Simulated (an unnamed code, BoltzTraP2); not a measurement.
# Carriers in KAgBr2 (invented, CuAu-ordered zincblende type), part 2 of 4

Wanted: the gap, valleys, effective masses and constant-relaxation-time transport of KAgBr2 (invented, CuAu-ordered zincblende type).

unnamed code; DFT PBE, scalar-relativistic, plane waves, PAW.

So far, gap on the ground-state mesh (eV): step 2 (a first look on a coarse mesh) 2.45; step 3 (relaxing cell and atoms) 2.33.

### Step 4. Relaxing the structure

Band edges move by tens of meV for each per cent of volume, so cell and ions are relaxed before anything is read from the bands.

The input, input.yaml:

```yaml
crystal:
  lattice:
    - [4.8081532501, 0.0, 0.0]
    - [0.0, 4.8081532501, 0.0]
    - [0.0, 0.0, 6.8435333838]
  atoms:
    - { symbol: K, position: [0.0, 0.0, 0.0] }
    - { symbol: Ag, position: [0.5, 0.5, 0.5] }
    - { symbol: Br, position: [0.0, 0.5, 0.3026056633] }
    - { symbol: Br, position: [0.5, 0.0, 0.6973943367] }
kpoints:
  mp_grid: { grid: [6, 6, 4] }
hamiltonian:
  xc: pbe
scf:
  occupations: { method: gaussian, width: 0.02 }
output:
  forces: true
  stress: true
  eigenvalues: true
  write_density: true
  write_potential: true
  elf: true
  volumetric_format: npy
relax:
  adjacent_minimum: "off"
  f_tol: 0.005
  max_steps: 80
  cell: { stress_tol: 0.05 }
```

Run with:

```bash
$ dft run input.yaml --threads 2 --pin off --max-ram 5120MiB --backend cpu --events-out ev --progress --plain --runs-dir out
```

Numbers of over 12 decimals in the logs are rounded to 6 here.

Log:

```text
[...]
Crystal: 4 atoms, lattice volume = 158.211 Å³
Basis set: ecut = 420 eV, 3043 PW (Γ), exchange–correlation on 72×72×96 points (8 copies of the dense FFT grid, shifted against one another)
Bands: 26, of which v1, the nominal top of the filled ones, is band 21 counted from 1 (20 counted from 0)
Symmetry: 8 space group operations
[...]
k-points: 30 of 144 (time reversal used)
[...]
SCF iter   1: F=—  HF=-14698.716206 eV  |F-HF|=—  |Δ(HF+E_count)|=         —  Δρ=6.58e-4  dr2=8.09e-4  ethr=1.77e-3  ⟨swp⟩=8.6  Hψ=4139  notcnv=0
[...]
SCF iter   7: F=-14698.718401 eV  HF=-14698.718401 eV  |F-HF|=4.47e-9  |Δ(HF+E_count)|=   2.24e-7  Δρ=1.22e-6  dr2=2.90e-9  ethr=2.38e-10  ⟨swp⟩=14.1  Hψ=6061  notcnv=0
SCF 1 converged in 7 iterations: F = -14698.718401 eV  dr2 = 2.90e-9
[...]
relax step   1: F+E_penalty+E_count = -14698.71840063 eV  Δ(F+E_penalty+E_count) = +0.000e0 eV  max|allowed force component| = 1.841e-2 eV/Å  Δτ_max = 0.0000 Å  P = +0.071 GPa  Ω = 158.211 Å³  (7 SCF iters, dr2 threshold 1.00e-7 eV, accepted)
Crystal: 4 atoms, lattice volume = 158.605 Å³
[...]
SCF iter   5: F=-14698.719092 eV  HF=-14698.719092 eV  |F-HF|=2.23e-8  |Δ(HF+E_count)|=   6.01e-8  Δρ=2.73e-6  dr2=1.77e-8  ethr=8.39e-11  ⟨swp⟩=10.4  Hψ=5720  notcnv=0
SCF 2 converged in 5 iterations: F = -14698.719092 eV  dr2 = 1.77e-8
relax step   2: F+E_penalty+E_count = -14698.71909200 eV  Δ(F+E_penalty+E_count) = -6.914e-4 eV  max|allowed force component| = 6.125e-3 eV/Å  Δτ_max = 0.0066 Å  P = +0.036 GPa  Ω = 158.605 Å³  energy of the carried Pulay correction = -3.357e-5 eV  (5 SCF iters, dr2 threshold 3.52e-8 eV, accepted)
Crystal: 4 atoms, lattice volume = 159.645 Å³
Basis set: ecut = 420 eV, 3115 PW (Γ), exchange–correlation on 72×72×96 points (8 copies of the dense FFT grid, shifted against one another)
[...]
SCF iter   6: F=-14698.720575 eV  HF=-14698.720575 eV  |F-HF|=1.19e-8  |Δ(HF+E_count)|=   2.44e-7  Δρ=1.41e-6  dr2=7.95e-9  ethr=4.26e-11  ⟨swp⟩=7.3  Hψ=5677  notcnv=0
SCF 3 converged in 6 iterations: F = -14698.720575 eV  dr2 = 7.95e-9
relax step   3: F+E_penalty+E_count = -14698.72057469 eV  Δ(F+E_penalty+E_count) = -1.483e-3 eV  max|allowed force component| = 1.054e-2 eV/Å  Δτ_max = 0.0169 Å  P = -0.067 GPa  Ω = 159.645 Å³  energy of the carried Pulay correction = -1.214e-4 eV  (6 SCF iters, dr2 threshold 1.79e-8 eV, accepted)
[...]
relax step   4: F+E_penalty+E_count = -14698.72141642 eV  Δ(F+E_penalty+E_count) = -8.417e-4 eV  max|allowed force component| = 1.481e-2 eV/Å  Δτ_max = 0.0104 Å  P = -0.082 GPa  Ω = 159.693 Å³  energy of the carried Pulay correction = -1.254e-4 eV  (5 SCF iters, dr2 threshold 5.10e-8 eV, accepted)
[...]
relax step   5: F+E_penalty+E_count = -14698.72237373 eV  Δ(F+E_penalty+E_count) = -9.573e-4 eV  max|allowed force component| = 8.765e-3 eV/Å  Δτ_max = 0.0110 Å  P = -0.055 GPa  Ω = 159.101 Å³  energy of the carried Pulay correction = -7.552e-5 eV  (6 SCF iters, dr2 threshold 4.52e-8 eV, accepted)
[...]
relax step   6: F+E_penalty+E_count = -14698.72262824 eV  Δ(F+E_penalty+E_count) = -2.545e-4 eV  max|allowed force component| = 5.293e-3 eV/Å  Δτ_max = 0.0041 Å  P = -0.007 GPa  Ω = 158.443 Å³  energy of the carried Pulay correction = -1.976e-5 eV  (6 SCF iters, dr2 threshold 1.27e-8 eV, accepted)
[...]
relax step   7: F+E_penalty+E_count = -14698.72263790 eV  Δ(F+E_penalty+E_count) = -9.659e-6 eV  max|allowed force component| = 3.506e-3 eV/Å  Δτ_max = 0.0021 Å  P = -0.011 GPa  Ω = 158.395 Å³  energy of the carried Pulay correction = -1.566e-5 eV  (6 SCF iters, dr2 threshold 1.75e-9 eV, accepted)
Basis set: ecut = 420 eV, 3105 PW (Γ), exchange–correlation on 72×72×90 points (8 copies of the dense FFT grid, shifted against one another)
[...]
SCF iter   5: F=-14698.722516 eV  HF=-14698.722516 eV  |F-HF|=6.18e-11  |Δ(HF+E_count)|=   4.62e-9  Δρ=1.64e-7  dr2=2.25e-11  ethr=1.00e-12  ⟨swp⟩=7.5  Hψ=4325  notcnv=0
SCF 8 converged in 5 iterations: F = -14698.722516 eV  dr2 = 2.25e-11
relax step   8: F+E_penalty+E_count = -14698.72251650 eV  Δ(F+E_penalty+E_count) = +1.214e-4 eV  max|allowed force component| = 3.507e-3 eV/Å  Δτ_max = 0.0000 Å  P = -0.014 GPa  Ω = 158.395 Å³  stress off target by 1.77e-2 GPa  SCF on the basis re-selected at this cell (its energy is not comparable with the rows above)  (5 SCF iters)
basis re-selected at this cell: Δ(F+E_penalty+E_count) = +1.214e-4 eV, ΔP = -0.002 GPa vs the last step (what re-selecting the basis moved, of the pressure what is left beyond the Pulay correction that the steps carried, after the strain that the cell walked since its last selection, with what the two solves' SCF thresholds leave and, on support functions, any second-order correction that the steps lacked; it is no measure of the basis error at this ecutwfc). The dense FFT grid was sized anew with the basis: this SCF ran on 36×36×45 points, the steps before it on 36×36×48, so part of this shift can come from that change (see relax.cell in the input reference). [rest of the remark cut]
SCF converged after 5 iterations
Free energy (F): -14698.722516 eV
[...]
Internal energy: -14698.722516 eV  (E = F + TS)
E sigma→0 (E₀):  -14698.722516 eV
Fermi energy:    2.843133 eV
[...]
--- Forces (eV/Å), atoms counted from 1 ---
  atom   1  K     -0.00000000     0.00000000    -0.00000000
  atom   2  Ag    -0.00000000     0.00000000    -0.00000000
  atom   3  Br    -0.00000000     0.00000000     0.00350669
  atom   4  Br    -0.00000000     0.00000000    -0.00350669
  max |Σ_I F_I| component: 3.34e-16 eV/Å
--- Stress (GPa, compression-positive) ---
       -0.017717       0.000000      -0.000000
        0.000000      -0.017717       0.000000
       -0.000000       0.000000      -0.005137
  P = ⅓ Tr σ = -0.0135 GPa (-0.135 kbar)
--- Band table (eV; the first three rows and the last of 30) ---
  k-point 0: bands = [... 17 lower, 0.5766, 1.5549, 1.5549, 1.5956, 3.9428, 6.4535, 7.4048, 8.5210, ... 1 higher]
  k-point 1: bands = [... 17 lower, 0.5696, 1.4767, 1.5662, 1.5662, 4.3517, 6.4210, 7.6978, 8.2824, ... 1 higher]
  k-point 2: bands = [... 17 lower, 0.5622, 1.3781, 1.5774, 1.5774, 4.8979, 6.1151, 8.3154, 8.3490, ... 1 higher]
  k-point 29: bands = [... 17 lower, 0.2635, 0.4910, 1.0027, 1.2143, 7.4991, 7.4991, 7.5371, 7.8190, ... 1 higher]
--- Relaxed structure (7 steps of the walk, 7 accepted, 1 SCFs on fresh bases) ---
[...]
cell:  # Å, volume = 158.3948 Å³
    - [4.946957, 0.0, 0]
    - [0.0, 4.946957, 0.0]
    - [0, 0.0, 6.472391]
  atoms:
    - { symbol: K, position: [0, 0.0, 0] }
    - { symbol: Ag, position: [0.5, 0.5, 0.500000] }
    - { symbol: Br, position: [0, 0.5, 0.309485] }
    - { symbol: Br, position: [0.5, 0.0, 0.690515] }
```

Run time: 14 s. Hardware: 2 threads of AMD EPYC 9R45, shared host; peak memory 0.53 GiB.

Relaxation path:

```csv
step,energy less that of the first step (eV),largest force component (eV/Å),pressure (GPa),volume (Å³)
1,0.0000,0.0184,0.07,158.21
2,-0.0007,0.0061,0.04,158.61
3,-0.0022,0.0105,-0.07,159.64
4,-0.0030,0.0148,-0.08,159.69
5,-0.0040,0.0088,-0.05,159.10
6,-0.0042,0.0053,-0.01,158.44
7,-0.0042,0.0035,-0.01,158.39
8*,-0.0041,0.0035,-0.01,158.39
```

Relaxation steps marked * repeat the geometry before them on a plane-wave basis chosen anew for their cell, so energy and pressure can jump there.

Forces are held to the 8 operations that the run works with; a distortion that breaks them can't arise in this run.

```csv
"conventional cell, symmetrised",before,after,change
a (Å),4.808,4.947,+2.9 %
b (Å),4.808,4.947,+2.9 %
c (Å),6.844,6.472,-5.4 %
volume (Å³/atom),39.55,39.60,+0.1 %
```

The atoms that moved most (Å, as changes of fractional coordinates times the final cell):

```csv
atom,dx,dy,dz,length
Br3,0.000,0.000,0.045,0.045
Br4,0.000,0.000,-0.045,0.045
```

This step gave:

```
free energy                         : -14698.7225 eV
pressure                            : -0.01352 GPa
energy per atom                     : -3674.6806 eV
volume per atom                     : 39.60 Å³
VBM k                               : 0.1667, 0.1667, 0
gap on the ground-state mesh        : 2.200 eV
direct gap on the ground-state mesh : 2.347 eV
```

ELF in the ac plane at fractional y = 0.000, with atoms of K and Br within 0.2 Å of it. It is the smooth field of the valence electrons, not physical close to the nuclei.

Ten even steps from '0' (0.00) to '9' (0.89), each cell a mean:
```
89830256401699
99611688740389
75116999983136
10149988997201
00389821599610
01589710399730
00489953799620
00268999997410
00036888874200
00002456531000
00000122110000
00000000000000
00000000000000
00000000000000
54200000000124
98620000001479
99950000002799
69950012002798
```
Columns run along a (4.9 Å), rows up along c (6.5 Å). Atoms in or near the plane, at fractional coordinates: K at (0.00, 0.00), Br at (0.50, 0.69).

Electrostatic potential energy in the ac plane at fractional y = 0.000, with atoms of K and Br within 0.2 Å of it. With pseudopotentials it is smooth inside the atoms' cores, unlike the true potential.

Ten even steps from '0' (-60 eV) to '9' (8 eV), each cell a mean:
```
23689999999852
46899999999875
88999988899988
99999632489999
99998300069999
99998200059999
99998400179999
99999865799999
99999999999999
99999999999999
99999999999999
99999999999999
99999999999999
99999999999999
89999999999998
67899999999986
34789999999863
12689999999742
```
Columns run along a (4.9 Å; values clipped at the 3rd and 97th percentile), rows up along c (6.5 Å). Atoms in or near the plane, at fractional coordinates: K at (0.00, 0.00), Br at (0.50, 0.69).

Valence density in the ac plane at fractional y = 0.000, with atoms of K and Br within 0.2 Å of it. It is the smooth field of the valence electrons, not physical close to the nuclei.

Ten even steps from '_' (0.0 e/Å³) to '@' (4.2 e/Å³), each cell a mean:
```
@@**::________________..==%%
++--..__________________..==
..__________......__________
__________..::::::..________
________..::::..::::________
________..::..__::::________
________..::::::::..________
__________..::::..__________
____________________________
____________________________
____________________________
____________________________
____________________________
____________________________
____________________________
::..____________________..::
##++..__________________--**
@@%%--________________..++@@
```
Columns run along a (4.9 Å), rows up along c (6.5 Å). Atoms in or near the plane, at fractional coordinates: K at (0.00, 0.00), Br at (0.50, 0.69).

### Step 5. Tight relaxation

The runs that follow take small differences, which need a base closer to rest than an ordinary relaxation gives.

The input, input.yaml:

```yaml
crystal:
  lattice:
    - [4.9469567176, 0.0, 0.0]
    - [0.0, 4.9469567176, 0.0]
    - [0.0, 0.0, 6.4723914093]
  atoms:
    - { symbol: K, position: [0.0, 0.0, 0.0] }
    - { symbol: Ag, position: [0.5, 0.5, 0.5] }
    - { symbol: Br, position: [0.0, 0.5, 0.309484749] }
    - { symbol: Br, position: [0.5, 0.0, 0.690515251] }
kpoints:
  mp_grid: { grid: [6, 6, 4] }
hamiltonian:
  xc: pbe
scf:
  occupations: { method: fixed }
output:
  forces: true
  stress: true
  eigenvalues: true
relax:
  adjacent_minimum: "off"
  f_tol: 0.001
  max_steps: 60
  cell: { stress_tol: 0.01 }
```

Log:

```text
[...]
Crystal: 4 atoms, lattice volume = 158.395 Å³
Basis set: ecut = 420 eV, 3105 PW (Γ), exchange–correlation on 72×72×90 points (8 copies of the dense FFT grid, shifted against one another)
Bands: 26, of which v1, the nominal top of the filled ones, is band 21 counted from 1 (20 counted from 0)
Symmetry: 8 space group operations
[...]
k-points: 30 of 144 (time reversal used)
[...]
--- Relaxed structure (2 steps of the walk, 2 accepted, 1 SCFs on fresh bases) ---
[...]
cell:  # Å, volume = 158.3196 Å³
    - [4.945871, 0, 0]
    - [0, 4.945871, 0.0]
    - [0, 0.0, 6.472155]
  atoms:
    - { symbol: K, position: [0, 0, 0] }
    - { symbol: Ag, position: [0.500000, 0.500000, 0.5] }
    - { symbol: Br, position: [0, 0.500000, 0.309638] }
    - { symbol: Br, position: [0.500000, 0, 0.690362] }
[key lines of the parts left out:]
SCF converged after 7 iterations
Free energy (F): -14698.722524 eV
Fermi energy:    1.749545 eV
P = ⅓ Tr σ = -0.0036 GPa (-0.036 kbar)
```

It took 5.3 s on 2 threads; peak memory 0.52 GiB; 10 s of CPU time.

Little changed from the start: no atom moved by 0.005 Å and no cell edge by 0.1 %.

This step gave:

* pressure: -0.003563 GPa
* volume per atom: 39.58 Å³
* gap on the ground-state mesh: 2.198 eV

### Step 6. Band mesh and path

A mesh of 12×12×10 points at fixed density shows where the extrema lie and feeds the interpolation.

The input, input.yaml:

```yaml
crystal:
  lattice:
    - [4.9458713143, 0.0, 0.0]
    - [0.0, 4.9458713143, 0.0]
    - [0.0, 0.0, 6.4721553408]
  atoms:
    - { symbol: K, position: [0.0, 0.0, 0.0] }
    - { symbol: Ag, position: [0.5, 0.5, 0.5] }
    - { symbol: Br, position: [0.0, 0.5, 0.3096378919] }
    - { symbol: Br, position: [0.5, 0.0, 0.6903621081] }
kpoints:
  mp_grid: { grid: [6, 6, 4] }
  band_path:
    path:
      - [[0.0, 0.0, 0.0], [0.0, 0.5, 0.0], [0.5, 0.5, 0.0], [0.0, 0.0, 0.0], [0.0, 0.0, 0.5], [0.0, 0.5, 0.5], [0.5, 0.5, 0.5], [0.0, 0.0, 0.5]]
      - [[0.0, 0.5, 0.0], [0.0, 0.5, 0.5]]
      - [[0.5, 0.5, 0.0], [0.5, 0.5, 0.5]]
    npoints: 8
hamiltonian:
  xc: pbe
scf:
  occupations: { method: gaussian, width: 0.01 }
  n_extra_bands: 10
output:
  eigenvalues: true
  boltztrap: { nscf_kmesh: [12, 12, 10] }
checkpoint:
  read: start.run
  write: ck
  compress: false
  write_wavefunctions: false
  write_every: 100000
```

Log:

```text
Warning: checkpoint.read: basis.xc_grid differs: saved 2, current 1 (points along each axis for each point of the dense box; where the key is left out runs that use forces, runs that use the stress, dielectric runs by a finite field, finite-displacement phonons, runs of phonons.displacement_patterns under a GGA or a meta-GGA, phonons by method: dfpt, dielectric runs by the response, runs on support functions, runs on [...]
[...]
Crystal: 4 atoms, lattice volume = 158.320 Å³
Basis set: ecut = 420 eV, 3105 PW (Γ)
Bands: 31, of which v1, the nominal top of the filled ones, is band 21 counted from 1 (20 counted from 0)
Symmetry: 8 space group operations
[...]
k-points: 30 of 144 (time reversal used)
[...]
SCF iter   3: F=-14698.722718 eV  HF=-14698.722718 eV  |F-HF|=2.44e-9  |Δ(HF+E_count)|=   4.20e-8  Δρ=6.15e-7  dr2=8.71e-10  ethr=1.39e-11  ⟨swp⟩=1.0  Hψ=2408  notcnv=0
SCF 1 converged in 3 iterations: F = -14698.722718 eV  dr2 = 8.71e-10
[...]
NSCF: frozen V_eff on 75 k-points
[...]
SCF converged after 3 iterations
Free energy (F): -14698.722718 eV
[...]
Internal energy: -14698.722718 eV  (E = F + TS)
E sigma→0 (E₀):  -14698.722718 eV
Fermi energy:    2.848310 eV
[...]
--- Band table (eV; the first three rows and the last of 30) ---
  k-point 0: bands = [... 17 lower, 0.5812, 1.5603, 1.5603, 1.6010, 3.9471, 6.4549, 7.4080, 8.5232, ... 6 higher]
  k-point 1: bands = [... 17 lower, 0.5743, 1.4819, 1.5716, 1.5716, 4.3565, 6.4235, 7.7003, 8.2847, ... 6 higher]
  k-point 2: bands = [... 17 lower, 0.5669, 1.3832, 1.5828, 1.5828, 4.9037, 6.1179, 8.3174, 8.3507, ... 6 higher]
  k-point 29: bands = [... 17 lower, 0.2661, 0.4953, 1.0075, 1.2200, 7.5009, 7.5009, 7.5482, 7.8218, ... 6 higher]
```

It took 10 s on 2 threads; peak memory 0.71 GiB; 21 s of CPU time.

This step gave:

| Property | Result |
| --- | --- |
| free energy | -14698.7227 eV |
| energy per atom | -3674.6807 eV |
| direct gap on the ground-state mesh | 2.346 eV |

The electronic bands at the labelled points (eV, zero at the Fermi level of the run; v1 is the highest filled band, c1 the lowest empty one):

```
    point     v4     v3     v2     v1    c1    c2    c3    c4
        Γ  -2.27  -1.29  -1.29  -1.25  1.10  3.61  4.56  5.67
  halfway  -2.19  -1.86  -1.37  -1.19  1.92  4.11  4.80  5.51
        X  -2.15  -1.85  -1.55  -1.25  2.84  4.26  4.68  5.61
  halfway  -2.15  -2.10  -1.94  -1.28  3.62  4.17  4.50  5.51
        M  -2.55  -2.12  -1.97  -1.48  4.08  4.08  4.32  5.33
  halfway  -2.30  -1.90  -1.85  -1.16  2.66  4.60  4.72  5.74
        Γ  -2.27  -1.29  -1.29  -1.25  1.10  3.61  4.56  5.67
  halfway  -2.27  -1.37  -1.28  -1.28  1.51  3.58  4.85  5.44
        Z  -2.28  -1.47  -1.26  -1.26  2.06  3.27  5.47  5.50
  halfway  -2.19  -1.81  -1.35  -1.18  2.44  3.66  5.50  5.80
        R  -2.01  -1.85  -1.52  -1.16  2.50  4.76  5.00  5.62
  halfway  -2.18  -2.13  -1.85  -1.30  3.53  4.92  5.08  5.09
        A  -2.58  -2.35  -1.84  -1.63  4.65  4.65  4.70  4.97
  halfway  -2.30  -1.94  -1.71  -1.17  3.22  3.90  5.18  5.49
        Z  -2.28  -1.47  -1.26  -1.26  2.06  3.27  5.47  5.50
jump to X  -2.15  -1.85  -1.55  -1.25  2.84  4.26  4.68  5.61
  halfway  -2.08  -1.85  -1.54  -1.21  2.66  4.50  4.83  5.54
        R  -2.01  -1.85  -1.52  -1.16  2.50  4.76  5.00  5.62
jump to M  -2.55  -2.12  -1.97  -1.48  4.08  4.08  4.32  5.33
  halfway  -2.56  -2.25  -1.89  -1.55  4.33  4.33  4.47  5.19
        A  -2.58  -2.35  -1.84  -1.63  4.65  4.65  4.70  4.97
```

On this path the gap is indirect, 2.20 eV, with the valence top between M and Γ and the conduction bottom at Γ. The least direct gap is 2.35 eV.

### Step 7. Locating the extrema

An extremum need not lie on a mesh point. Small steps around each candidate give slope and curvature, and a Newton step moves towards the true extremum.

input.yaml, the sections that differ from step 6:

```yaml
kpoints:
  mp_grid: { grid: [6, 6, 4] }
output:
  eigenvalues: true
  eigenstates:
    kpoints:
      - [0.166666667, 0.166666667, 0.0]
      - [0.204875509, 0.166666667, 0.0]
      - [0.166666667, 0.204875509, 0.0]
      - [0.166666667, 0.166666667, 0.05]
      - [0.193684398, 0.193684398, 0.0]
      - [0.193684398, 0.139648935, 0.0]
      - [0.193684398, 0.166666667, 0.035355339]
      - [0.193684398, 0.166666667, -0.035355339]
      - [0.166666667, 0.193684398, 0.035355339]
      - [0.166666667, 0.193684398, -0.035355339]
      - [0.128457824, 0.166666667, 0.0]
      - [0.166666667, 0.128457824, 0.0]
      - [0.166666667, 0.166666667, -0.05]
      - [0.139648935, 0.139648935, 0.0]
      - [0.139648935, 0.193684398, 0.0]
      - [0.139648935, 0.166666667, -0.035355339]
      - [0.139648935, 0.166666667, 0.035355339]
      - [0.166666667, 0.139648935, -0.035355339]
      - [0.166666667, 0.139648935, 0.035355339]
# crystal, hamiltonian, scf, checkpoint: as in step 6
```

Log:

```text
[...]
Crystal: 4 atoms, lattice volume = 158.320 Å³
Basis set: ecut = 420 eV, 3105 PW (Γ)
Bands: 31, of which v1, the nominal top of the filled ones, is band 21 counted from 1 (20 counted from 0)
Symmetry: 8 space group operations
[...]
k-points: 30 of 144 (time reversal used)
[...]
SCF iter   3: F=-14698.722718 eV  HF=-14698.722718 eV  |F-HF|=2.44e-9  |Δ(HF+E_count)|=   4.20e-8  Δρ=6.15e-7  dr2=8.71e-10  ethr=1.39e-11  ⟨swp⟩=1.0  Hψ=2408  notcnv=0
SCF 1 converged in 3 iterations: F = -14698.722718 eV  dr2 = 8.71e-10
[...]
SCF converged after 3 iterations
Free energy (F): -14698.722718 eV
[...]
Internal energy: -14698.722718 eV  (E = F + TS)
E sigma→0 (E₀):  -14698.722718 eV
Fermi energy:    2.848310 eV
[...]
--- Band table (eV; the first three rows and the last of 30) ---
  k-point 0: bands = [... 17 lower, 0.5812, 1.5603, 1.5603, 1.6010, 3.9471, 6.4549, 7.4080, 8.5232, ... 6 higher]
  k-point 1: bands = [... 17 lower, 0.5743, 1.4819, 1.5716, 1.5716, 4.3565, 6.4235, 7.7003, 8.2847, ... 6 higher]
  k-point 2: bands = [... 17 lower, 0.5669, 1.3832, 1.5828, 1.5828, 4.9037, 6.1179, 8.3174, 8.3507, ... 6 higher]
  k-point 29: bands = [... 17 lower, 0.2661, 0.4953, 1.0075, 1.2200, 7.5009, 7.5009, 7.5482, 7.8218, ... 6 higher]
```

The job ended after 2.4 s (2 threads; peak memory 0.48 GiB).

[end of part 2 of 4]

[Launcher and loader lines and one remark on files are left out of these logs.]

[Logs are printed without paths, hosts, clocks, repeated set-up lines and the standing remarks that a program may print on its own settings, such as how far it seeks lower states.]

[Hosts, paths, dates, database ids (printed as entryN), source tags and the programs' standing remarks are cut or masked in the printed files.]
